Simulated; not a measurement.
# Current across vacuum gaps: Al(111) / 3.5 Å vacuum / Al(111) and others

Wanted: the decay constant and apparent barrier from a series of gaps about Al(111) / 3.5 Å vacuum / Al(111).

Program: an electronic-structure code. Level of theory: plane-wave DFT, PBEsol, PAW files; density and current solved under bias between two reservoirs (Landauer), atoms on ideal sites. Results are calculated unless marked as measured.

## Step 1: Starting point

The cell holds 22 atoms: 22 Al. Cell: a = 2.862 Å, b = 2.862 Å, c = 64.242 Å, α = 90.0°, β = 90.0°, γ = 120.0°. It derives from Al. Regions: left lead, 11 atoms (11 Al); right lead, 11 atoms (11 Al). Vacuum lies along c.

## Step 2: The sweep at 3.5 Å

The density is solved on a 8×8 mesh with one point along the slab's normal, since vacuum closes the cell; the transmission takes a finer 18×18 mesh, because tunnelling weighs small parts of the zone. The current is taken at 300 K, and the energy step of 0.036 eV resolves that Fermi function; the density is filled with the wider smearing of 0.1 eV, which the coarser mesh needs. The outer part of each lead acts as a reservoir.

g

The input, input.yaml:

```yaml
crystal:
  lattice:
    - [2.862347037, 0.0, 0.0]
    - [-1.4311735185, 2.4788652485, 0.0]
    - [0.0, 0.0, 64.2419313834]
  atoms:
    - { symbol: Al, position: [0.0, 0.0, 0.1089631001] }
    - { symbol: Al, position: [0.3333333333, 0.6666666667, 0.1453427126] }
    - { symbol: Al, position: [0.6666666667, 0.3333333333, 0.1817223251] }
    - { symbol: Al, position: [0.0, 0.0, 0.2181019376] }
    - { symbol: Al, position: [0.3333333333, 0.6666666667, 0.2544815501] }
    - { symbol: Al, position: [0.6666666667, 0.3333333333, 0.2908611625] }
    - { symbol: Al, position: [0.0, 0.0, 0.327240775] }
    - { symbol: Al, position: [0.3333333333, 0.6666666667, 0.3636203875] }
    - { symbol: Al, position: [0.6666666667, 0.3333333333, 0.4] }
    - { symbol: Al, position: [0.0, 0.0, 0.4363796125] }
    - { symbol: Al, position: [0.3333333333, 0.6666666667, 0.472759225] }
    - { symbol: Al, position: [0.0, 0.0, 0.527240775] }
    - { symbol: Al, position: [0.3333333333, 0.6666666667, 0.5636203875] }
    - { symbol: Al, position: [0.6666666667, 0.3333333333, 0.6] }
    - { symbol: Al, position: [0.0, 0.0, 0.6363796125] }
    - { symbol: Al, position: [0.3333333333, 0.6666666667, 0.672759225] }
    - { symbol: Al, position: [0.6666666667, 0.3333333333, 0.7091388375] }
    - { symbol: Al, position: [0.0, 0.0, 0.7455184499] }
    - { symbol: Al, position: [0.3333333333, 0.6666666667, 0.7818980624] }
    - { symbol: Al, position: [0.6666666667, 0.3333333333, 0.8182776749] }
    - { symbol: Al, position: [0.0, 0.0, 0.8546572874] }
    - { symbol: Al, position: [0.3333333333, 0.6666666667, 0.8910368999] }
kpoints:
  mp_grid: { grid: [8, 8, 1] }
hamiltonian:
  xc: pbesol
scf:
  occupations: { method: fermi_dirac, width: 0.1 }
  max_iter: 80
output:
  current_voltage:
    leads: [[4, 5], [15, 16]]
    bias: [0.25, 0.5, 1.0]
    kmesh: [18, 18]
    de: 0.036
    electrode_ends: [10, 11]
  write_potential: true
  write_density: true
  volumetric_format: npy
  elf: true
```

On the command line:

```console
$ dft run input.yaml --threads 8 --pin off --max-ram 14336MiB --backend cpu --events-out ev --progress --plain --runs-dir out
```

Numbers of over 12 decimals in the logs are rounded to 6 here.

The log of the run:

```text
Engine: dft, aarch64-unknown-linux-gnu
Pseudopotentials: kind: paw
Pseudopotential: Al, paw, valence charge 3, recommended cutoff 420 eV (normal), Al.paw
Functional definition: PBEsol
  exchange = pbesol_x
  correlation = pbesol_c
Crystal: 22 atoms, lattice volume = 455.820 Å³
Basis set: ecut = 420 eV, 8939 PW (Γ)
Bands: 55, of which v1, the nominal top of the filled ones, is band 33 counted from 1 (32 counted from 0)
Symmetry: 12 space group operations
Space group: P-3m1 (ITA 164), of the structure as read, at distance tolerance 7.7e-5 Å
k-points: 10 of 64
Non-local potential: Al, projectors of the file, l = 0: 2, l = 1: 2, l = 2: 1
PAW form: soft (Blöchl's): semilocal exchange-correlation on the pseudo side does not see the compensation charge
PAW frozen core: Al, regenerated for the run's functional, and the local potential with it (the file was generated under x = pbe(κ = 0.804, μ = 0.219515), c = pbe(β = 0.066725))
PAW one-centre angular grid: Al, 110 points (default); XC on 64 Gauss nodes
Initial density: superposition of atomic densities (neutral atoms: chi_scale 0, normalization atom), corrected by the library's trained network
Initial wavefunctions: pseudopotential atomic-orbital guess
Functional: x = pbesol(κ = 0.804, μ = 0.123457), c = pbesol(β = 0.046)
SCF iter   1: F=—  HF=-11538.689986 eV  |F-HF|=—  |Δ(HF+E_count)|=         —  Δρ=1.81e-3  dr2=6.02e-1  ethr=1.77e-3  ⟨swp⟩=13.6  Hψ=3700  notcnv=0  defer=16
preconditioner: auto → LDOS  [metal: Δε(μ)=0.063 eV  Ē_g=7.082 eV  σ=0.100 eV  W_gap=0.15  n_scr=40 (ndim 8)  ℏωp=14.1 eV  f_vac=0.150  D(μ)=9.15/eV (n_scr^D=38)  β→1.0]
SCF iter   2: F=—  HF=-11538.674597 eV  |F-HF|=—  |Δ(HF+E_count)|=   1.54e-2  Δρ=6.13e-4  dr2=4.65e-3  ethr=9.12e-4  ⟨swp⟩=1.9  Hψ=676  notcnv=0  defer=35
SCF iter   3: F=—  HF=-11538.674620 eV  |F-HF|=—  |Δ(HF+E_count)|=   2.28e-5  Δρ=1.57e-4  dr2=6.30e-4  ethr=7.05e-6  ⟨swp⟩=2.4  Hψ=877  notcnv=0  defer=35
SCF iter   4: F=—  HF=-11538.674573 eV  |F-HF|=—  |Δ(HF+E_count)|=   4.73e-5  Δρ=3.47e-5  dr2=3.42e-5  ethr=9.54e-7  ⟨swp⟩=1.9  Hψ=765  notcnv=0  defer=35
SCF iter   5: F=—  HF=-11538.674614 eV  |F-HF|=—  |Δ(HF+E_count)|=   4.14e-5  Δρ=9.61e-6  dr2=1.74e-6  ethr=5.19e-8  ⟨swp⟩=2.5  Hψ=805  notcnv=0  defer=35
SCF iter   6: F=-11538.674614 eV  HF=-11538.674614 eV  |F-HF|=5.91e-8  |Δ(HF+E_count)|=   1.61e-7  Δρ=2.19e-6  dr2=8.39e-8  ethr=1.52e-10  ⟨swp⟩=25.5  Hψ=3737  notcnv=0
SCF 1 converged in 6 iterations: F = -11538.674614 eV  dr2 = 8.39e-8
  greatest PAW one-centre occupation: 0.466 electrons in one spin orbital (limit 2), on the Al atom at site 21 (counted from 0), in its partial waves of l = 0
bias +0 V, iteration  1: dr2 2.05e-1 eV, mean Fermi level 5.4333 eV
bias +0 V, iteration  2: dr2 6.30e-4 eV, mean Fermi level 5.4312 eV
bias +0 V, iteration  3: dr2 4.89e-5 eV, mean Fermi level 5.4308 eV
bias +0 V, iteration  4: dr2 2.24e-6 eV, mean Fermi level 5.4308 eV
bias +0 V, iteration  5: dr2 2.95e-7 eV, mean Fermi level 5.4307 eV
bias +0 V, iteration  6: dr2 6.18e-9 eV, mean Fermi level 5.4307 eV
bias +0.25 V, iteration  1: dr2 1.39e1 eV, mean Fermi level 5.4332 eV
bias +0.25 V, iteration  2: dr2 6.23e-1 eV, mean Fermi level 5.4326 eV
bias +0.25 V, iteration  3: dr2 3.23e-3 eV, mean Fermi level 5.4319 eV
bias +0.25 V, iteration  4: dr2 4.39e-6 eV, mean Fermi level 5.4323 eV
bias +0.25 V, iteration  5: dr2 5.92e-6 eV, mean Fermi level 5.4323 eV
bias +0.25 V, iteration  6: dr2 1.66e-6 eV, mean Fermi level 5.4323 eV
bias +0.25 V, iteration  7: dr2 1.76e-7 eV, mean Fermi level 5.4323 eV
bias +0.25 V, iteration  8: dr2 4.72e-9 eV, mean Fermi level 5.4323 eV
bias +0.5 V, iteration  1: dr2 4.49e-3 eV, mean Fermi level 5.4341 eV
bias +0.5 V, iteration  2: dr2 2.48e-4 eV, mean Fermi level 5.4342 eV
bias +0.5 V, iteration  3: dr2 5.41e-6 eV, mean Fermi level 5.4342 eV
bias +0.5 V, iteration  4: dr2 3.67e-7 eV, mean Fermi level 5.4342 eV
bias +0.5 V, iteration  5: dr2 6.93e-8 eV, mean Fermi level 5.4342 eV
bias +1 V, iteration  1: dr2 1.56e-1 eV, mean Fermi level 5.4416 eV
bias +1 V, iteration  2: dr2 8.25e-3 eV, mean Fermi level 5.4384 eV
bias +1 V, iteration  3: dr2 1.03e-4 eV, mean Fermi level 5.4372 eV
bias +1 V, iteration  4: dr2 5.45e-6 eV, mean Fermi level 5.4370 eV
bias +1 V, iteration  5: dr2 5.82e-7 eV, mean Fermi level 5.4370 eV
bias +1 V, iteration  6: dr2 8.61e-8 eV, mean Fermi level 5.4370 eV
transmission: 103 of 999 steps passed
transmission: 211 of 999 steps passed
[...]
transmission: 999 of 999 steps passed
WARN: The output density's exchange-correlation potential varies sharply where the density is thin. Do not read a vacuum level from v_tot or v_xc, or from such a field of the output density. On a cell that repeats whose density bears no net charge and no dipole along the vacuum's axis use v_es (v_loc + v_h of the components); under efield.dipole_correction with no amplitude use v_es + v_field, which holds any externa [...]
SCF converged after 6 iterations
Free energy (F): -11538.674614 eV
Harris-Foulkes:  -11538.674614 eV  (|F-HF|=5.91e-8)
Internal energy: -11538.377595 eV  (E = F + TS)
E sigma→0 (E₀):  -11538.526105 eV
Entropy (-TS):   -0.297019 eV (-13.501 meV/atom)
Fermi energy:    5.421615 eV
--- Per-component energies (eV) ---
  E_band       = 77.150057
  E_kinetic    = 493.543192
  E_local      = -17671.165717  (includes V_loc(G=0)·N_el)
  E_nonlocal   = 228.197688
  E_hartree    = 8870.168759
  E_xc         = -861.750457
  E_vxc        = -634.822216  (∫ρ·V_xc dr)
  E_paw        = -10002.954103  (= ΣΔE_a)
  E_vpaw       = -78.961181  (= ΣTr[D̂ρ^β])
  E_aug_tail   = -0.000056  (compensation charges beyond the density's cutoff)
  E_ewald      = 7405.162039
  E_core_change = 0.421059  (= ΣΔE_core)
  E_smearing   = -0.297019  (= −TS)
  E_closure    = 0.000000  (closes the sum)
  Σ components = -11538.674614   (vs F -11538.674614, Δ=0.00e0)
--- Band table (eV; the first three rows and the last of 10) ---
  k-point 0: bands = [... 29 lower, 5.4010, 6.2540, 6.7603, 7.5813, 8.0992, 8.7745, 9.2649, 9.5127, ... 18 higher]
  k-point 1: bands = [... 29 lower, 5.7403, 6.5889, 7.0903, 7.9057, 8.4189, 9.1003, 9.5830, 9.8492, ... 18 higher]
  k-point 2: bands = [... 29 lower, 6.5848, 7.1359, 7.3353, 7.5920, 7.7338, 7.9325, 7.9419, 8.0489, ... 18 higher]
  k-point 9: bands = [... 29 lower, 4.2115, 4.2843, 4.3503, 4.3693, 4.3984, 4.5930, 4.5976, 4.7820, ... 18 higher]
--- Current–voltage curve ---
  leads      : [4, 5] from 7.00 to 30.37 and [15, 16] from 33.87 to 57.24 Å, reservoirs outside 21.87 and 42.37
  electrodes : end at 30.37 and 33.87 Å
  density    : 93 bands, filled at a thermal energy of 1.000e-1 eV; current at 300 K
  bias (V)   current (A)   every other point   every other energy   edges, levels   drop (V)   electrons moved   misfit (meV)   iterations
        +0      0.0000e0            0.0000e0             0.0000e0        0.0000e0     +0.000            0.00e0           13.9   6
     +0.25     1.1903e-5           1.1663e-5            1.1904e-5      2.3670e-10     +0.127           3.06e-3           16.7   8
      +0.5     2.3611e-5           2.3324e-5            2.3624e-5       3.1739e-9     +0.258           6.15e-3           28.1   5
        +1     4.7862e-5           4.7180e-5            4.7862e-5       7.1823e-8     +0.546           1.26e-2           43.5   6
  At 0 V the conductance is 4.8022e-5 S, 6.7680e14 S/m².
```

Wall time 73 s (8 threads of Arm Neoverse V2, shared host); peak memory 2.4 GiB.

Numbers from this step:

| Quantity | Value |
| --- | --- |
| free energy | -11538.6746 eV |
| energy at zero smearing | -11538.5261 eV |
| Fermi energy | 5.422 eV |
| conductance at 0 V | 6.77e14 S/m² |
| conductance at 0 V per cell | 0.6198 G₀ |
| current at 0.25 V | 1.19e-5 A |
| voltage drop at 0.25 V | 0.1273 V |
| current at 0.5 V | 2.36e-5 A |
| voltage drop at 0.5 V | 0.2582 V |
| current at 1 V | 4.79e-5 A |
| voltage drop at 1 V | 0.5460 V |
| cell area | 7.095 Å² |
| I/V at the lowest positive bias, per cell | 0.6145 G₀ |

Cell area 7.095 Å². The current through one cell, I by bias:

| bias (V) | current through one cell, I (μA) |
| --- | --- |
| 0.000 | 0 |
| 0.250 | 11.9 |
| 0.500 | 23.6 |
| 1.000 | 47.9 |

Curves for up to five of the biases; the window between the two Fermi levels is ±V/2. The transmission per spin, zone mean by energy, zero at the mean Fermi level; read off at these points:

| energy (eV) | 0 V | 0.25 V | 0.5 V | 1 V |
| --- | --- | --- | --- | --- |
| -0.792 | - | - | - | 0.586 |
| -0.720 | - | - | - | 0.574 |
| -0.648 | - | - | - | 0.587 |
| -0.540 | - | - | 0.626 | 0.587 |
| -0.468 | - | - | 0.636 | 0.590 |
| -0.396 | - | 0.628 | 0.613 | 0.617 |
| -0.324 | - | 0.644 | 0.631 | 0.604 |
| -0.252 | 0.624 | 0.617 | 0.619 | 0.623 |
| -0.144 | 0.629 | 0.613 | 0.612 | 0.619 |
| -0.072 | 0.603 | 0.601 | 0.594 | 0.595 |
| 0.000 | 0.614 | 0.615 | 0.607 | 0.598 |
| 0.072 | 0.641 | 0.627 | 0.598 | 0.597 |
| 0.144 | 0.651 | 0.652 | 0.616 | 0.616 |
| 0.252 | 0.643 | 0.638 | 0.640 | 0.617 |
| 0.324 | - | 0.662 | 0.649 | 0.638 |
| 0.396 | - | 0.683 | 0.674 | 0.652 |
| 0.468 | - | - | 0.694 | 0.651 |
| 0.540 | - | - | 0.704 | 0.672 |
| 0.648 | - | - | - | 0.673 |
| 0.720 | - | - | - | 0.709 |
| 0.792 | - | - | - | 0.727 |

Table of open channels of the leads at 0 V, zone mean by energy, zero at the Fermi level:

| energy (eV) | channels left | channels right |
| --- | --- | --- |
| -0.288 | 1.24 | 1.24 |
| -0.252 | 1.28 | 1.28 |
| -0.216 | 1.28 | 1.28 |
| -0.180 | 1.35 | 1.35 |
| -0.144 | 1.35 | 1.35 |
| -0.108 | 1.32 | 1.32 |
| -0.072 | 1.32 | 1.32 |
| -0.036 | 1.30 | 1.30 |
| 0.000 | 1.34 | 1.34 |
| 0.036 | 1.37 | 1.37 |
| 0.072 | 1.37 | 1.37 |
| 0.108 | 1.37 | 1.37 |
| 0.144 | 1.37 | 1.37 |
| 0.180 | 1.30 | 1.30 |
| 0.216 | 1.37 | 1.37 |
| 0.252 | 1.37 | 1.37 |
| 0.288 | 1.43 | 1.43 |

Hartree potential energy less that at 0 V, planar mean against z:

| z (Å) | 0.25 V (eV) | 0.5 V (eV) | 1 V (eV) |
| --- | --- | --- | --- |
| 2 | 0.0353 | 0.0714 | 0.174 |
| 4 | 0.0807 | 0.163 | 0.364 |
| 6 | 0.119 | 0.235 | 0.486 |
| 8 | 0.124 | 0.245 | 0.496 |
| 10 | 0.120 | 0.237 | 0.478 |
| 12 | 0.116 | 0.228 | 0.459 |
| 14 | 0.108 | 0.210 | 0.422 |
| 16 | 0.0969 | 0.190 | 0.383 |
| 18 | 0.0855 | 0.172 | 0.347 |
| 20 | 0.0761 | 0.151 | 0.299 |
| 22 | 0.0686 | 0.141 | 0.292 |
| 24 | 0.0674 | 0.141 | 0.293 |
| 26 | 0.0616 | 0.127 | 0.258 |
| 28 | 0.0569 | 0.117 | 0.237 |
| 30 | 0.0621 | 0.125 | 0.246 |
| 32 | 0.0105 | 0.0198 | 0.0312 |
| 34 | -0.0574 | -0.114 | -0.245 |
| 36 | -0.0464 | -0.0911 | -0.197 |
| 38 | -0.0516 | -0.101 | -0.214 |
| 40 | -0.0567 | -0.111 | -0.246 |
| 42 | -0.0575 | -0.114 | -0.249 |
| 44 | -0.0712 | -0.144 | -0.304 |
| 46 | -0.0744 | -0.148 | -0.308 |
| 48 | -0.0924 | -0.184 | -0.384 |
| 50 | -0.105 | -0.208 | -0.427 |
| 52 | -0.114 | -0.227 | -0.463 |
| 54 | -0.119 | -0.240 | -0.489 |
| 56 | -0.123 | -0.243 | -0.490 |
| 58 | -0.124 | -0.248 | -0.505 |
| 60 | -0.104 | -0.212 | -0.422 |
| 62 | -0.0612 | -0.125 | -0.237 |
| 64 | -0.0157 | -0.0322 | -0.0430 |

Valence density in the ca plane at fractional y = 0.667, with atoms of Al within 0.2 Å of it. It is the smooth field of the valence electrons, not physical close to the nuclei.

Values in e/Å³, 5 rows by 16 columns, each cell a mean:
```
0.20 0.21 0.19 0.18 0.20 0.17 0.20 0.21 0.21 0.19 0.17 0.19 0.07 0.01 0.00 0.00
0.18 0.20 0.20 0.19 0.20 0.18 0.21 0.19 0.20 0.20 0.19 0.20 0.08 0.01 0.00 0.00
0.14 0.17 0.19 0.18 0.12 0.20 0.19 0.14 0.17 0.20 0.18 0.11 0.09 0.01 0.00 0.00
0.13 0.16 0.19 0.17 0.10 0.20 0.18 0.13 0.16 0.19 0.17 0.09 0.10 0.01 0.00 0.00
0.17 0.19 0.20 0.19 0.19 0.19 0.21 0.17 0.19 0.20 0.19 0.18 0.09 0.01 0.00 0.00
```
Columns run along c (16.0 Å, from fractional 0.72 to 0.97 of the cell), rows up along a (2.9 Å). Atoms in or near the plane, at fractional coordinates: Al at (0.78, 0.33), Al at (0.89, 0.33).

Electrostatic potential energy in the ca plane at fractional y = 0.667, with atoms of Al within 0.2 Å of it. With pseudopotentials it is smooth inside the atoms' cores, unlike the true potential.

Ten even steps from '0' (-12 eV) to '9' (10 eV), each cell a mean:
```
57752136887677874114676312578776789999999999
57752136887777874113676212578777789999999999
67764357764235776445787534677522478999999999
78877677730001677667888767775000058999999999
89988888611420478888898888872034027899999999
89988888611530478888998888872044027899999999
88887778730001577777888777874000047999999999
67764457763125776446787545677422478999999999
```
Columns run along c (16.0 Å, from fractional 0.72 to 0.97 of the cell; values clipped at the 3rd and 97th percentile), rows up along a (2.9 Å). Atoms in or near the plane, at fractional coordinates: Al at (0.78, 0.33), Al at (0.89, 0.33).

ELF in the ca plane at fractional y = 0.667, with atoms of Al within 0.2 Å of it. It is the smooth field of the valence electrons, not physical close to the nuclei.

Ten even steps from '0' (0.00) to '9' (0.73), each cell a mean:
```
88887776667887667778888877766789986310000000
88887676667887667778888866766789986310000000
76678887777777778887767788777779997420000000
64467887874226878876545788887523698631000000
43346788861213888875334678887222289631000000
43346788860213888875334578887223289631000000
54457887873125888876445688888412698631000000
76678887777777778887667788877778997421000000
```
Columns run along c (16.0 Å, from fractional 0.72 to 0.97 of the cell), rows up along a (2.9 Å). Atoms in or near the plane, at fractional coordinates: Al at (0.78, 0.33), Al at (0.89, 0.33).

I/V at 0.25 V is 0.6145 G0 per cell.

By hand: at 1 V the transmission averages 0.617 per spin between −V/2 and V/2, so I ≈ G0 T V = 7.748×10⁻⁵ S × 0.617 × 1 V = 4.8e-5 A, against 4.8e-5 A from the program's sum.

## Step 3: The sweep at 4.5 Å, gap width 4.5 A, plane to plane

The gap changes to 4.5 Å.

4

The cell differs from the one that the last finished run ended in (c 64.242 → 65.242 Å).

The input, input.yaml:

```yaml
crystal:
  lattice:
    - [2.862347037, 0.0, 0.0]
    - [-1.4311735185, 2.4788652485, 0.0]
    - [0.0, 0.0, 65.2419313834]
  atoms:
    - { symbol: Al, position: [0.0, 0.0, 0.107292961] }
    - { symbol: Al, position: [0.3333333333, 0.6666666667, 0.1431149626] }
    - { symbol: Al, position: [0.6666666667, 0.3333333333, 0.1789369642] }
    - { symbol: Al, position: [0.0, 0.0, 0.2147589658] }
    - { symbol: Al, position: [0.3333333333, 0.6666666667, 0.2505809673] }
    - { symbol: Al, position: [0.6666666667, 0.3333333333, 0.2864029689] }
    - { symbol: Al, position: [0.0, 0.0, 0.3222249705] }
    - { symbol: Al, position: [0.3333333333, 0.6666666667, 0.3580469721] }
    - { symbol: Al, position: [0.6666666667, 0.3333333333, 0.3938689737] }
    - { symbol: Al, position: [0.0, 0.0, 0.4296909752] }
    - { symbol: Al, position: [0.3333333333, 0.6666666667, 0.4655129768] }
    - { symbol: Al, position: [0.0, 0.0, 0.5344870232] }
    - { symbol: Al, position: [0.3333333333, 0.6666666667, 0.5703090248] }
    - { symbol: Al, position: [0.6666666667, 0.3333333333, 0.6061310263] }
    - { symbol: Al, position: [0.0, 0.0, 0.6419530279] }
    - { symbol: Al, position: [0.3333333333, 0.6666666667, 0.6777750295] }
    - { symbol: Al, position: [0.6666666667, 0.3333333333, 0.7135970311] }
    - { symbol: Al, position: [0.0, 0.0, 0.7494190327] }
    - { symbol: Al, position: [0.3333333333, 0.6666666667, 0.7852410342] }
    - { symbol: Al, position: [0.6666666667, 0.3333333333, 0.8210630358] }
    - { symbol: Al, position: [0.0, 0.0, 0.8568850374] }
    - { symbol: Al, position: [0.3333333333, 0.6666666667, 0.892707039] }
kpoints:
  mp_grid: { grid: [8, 8, 1] }
hamiltonian:
  xc: pbesol
scf:
  occupations: { method: fermi_dirac, width: 0.1 }
  max_iter: 80
output:
  current_voltage:
    leads: [[4, 5], [15, 16]]
    bias: [0.25, 0.5, 1.0]
    kmesh: [18, 18]
    de: 0.036
    electrode_ends: [10, 11]
  write_potential: true
  write_density: true
  volumetric_format: npy
```

The log of the run:

```text
[...]
Crystal: 22 atoms, lattice volume = 462.916 Å³
Basis set: ecut = 420 eV, 9075 PW (Γ)
Bands: 55, of which v1, the nominal top of the filled ones, is band 33 counted from 1 (32 counted from 0)
Symmetry: 12 space group operations
[...]
k-points: 10 of 64
[...]
density    : 95 bands, filled at a thermal energy of 1.000e-1 eV; current at 300 K
[...]
+0.25     3.3773e-6           3.2676e-6            3.3776e-6       6.0563e-9     +0.217           4.43e-3           13.0   8
      +0.5     6.8876e-6           6.6718e-6            6.8888e-6      3.1168e-10     +0.437           8.89e-3           15.1   5
        +1     1.4129e-5           1.4020e-5            1.4130e-5      5.6777e-10     +0.886           1.78e-2           16.7   6
  At 0 V the conductance is 1.3602e-5 S, 1.9170e14 S/m².
[key lines of the parts left out:]
SCF converged after 7 iterations
Free energy (F): -11538.429772 eV
Fermi energy:    5.267324 eV
```

Run time: 75 s. Hardware: 8 threads; peak memory 2.4 GiB.

This step gave:

- free energy: -11538.4298 eV
- energy at zero smearing: -11538.2782 eV
- Fermi energy: 5.267 eV
- conductance at 0 V: 1.92e14 S/m²
- conductance at 0 V per cell: 0.1755 G₀
- current at 0.25 V: 3.38e-6 A
- voltage drop at 0.25 V: 0.2174 V
- current at 0.5 V: 6.89e-6 A
- voltage drop at 0.5 V: 0.4371 V
- current at 1 V: 1.41e-5 A
- voltage drop at 1 V: 0.8861 V
- I/V at the lowest positive bias, per cell: 0.1744 G₀

Cell area 7.095 Å². Table of current through one cell, I by bias:

| bias (V) | current through one cell, I (μA) |
| --- | --- |
| 0.000 | 0 |
| 0.250 | 3.38 |
| 0.500 | 6.89 |
| 1.000 | 14.1 |

I/V at 0.25 V is 0.1744 G0 per cell, against 0.6145 at 3.5 Å.

(Continued in part 2 of 2.)

[Logs are printed without paths, hosts, clocks, repeated set-up lines and the standing remarks that a program may print on its own settings, such as how far it seeks lower states.]

[Hosts, paths, dates, database ids (printed as entryN), source tags and the programs' standing remarks are cut or masked in the printed files.]
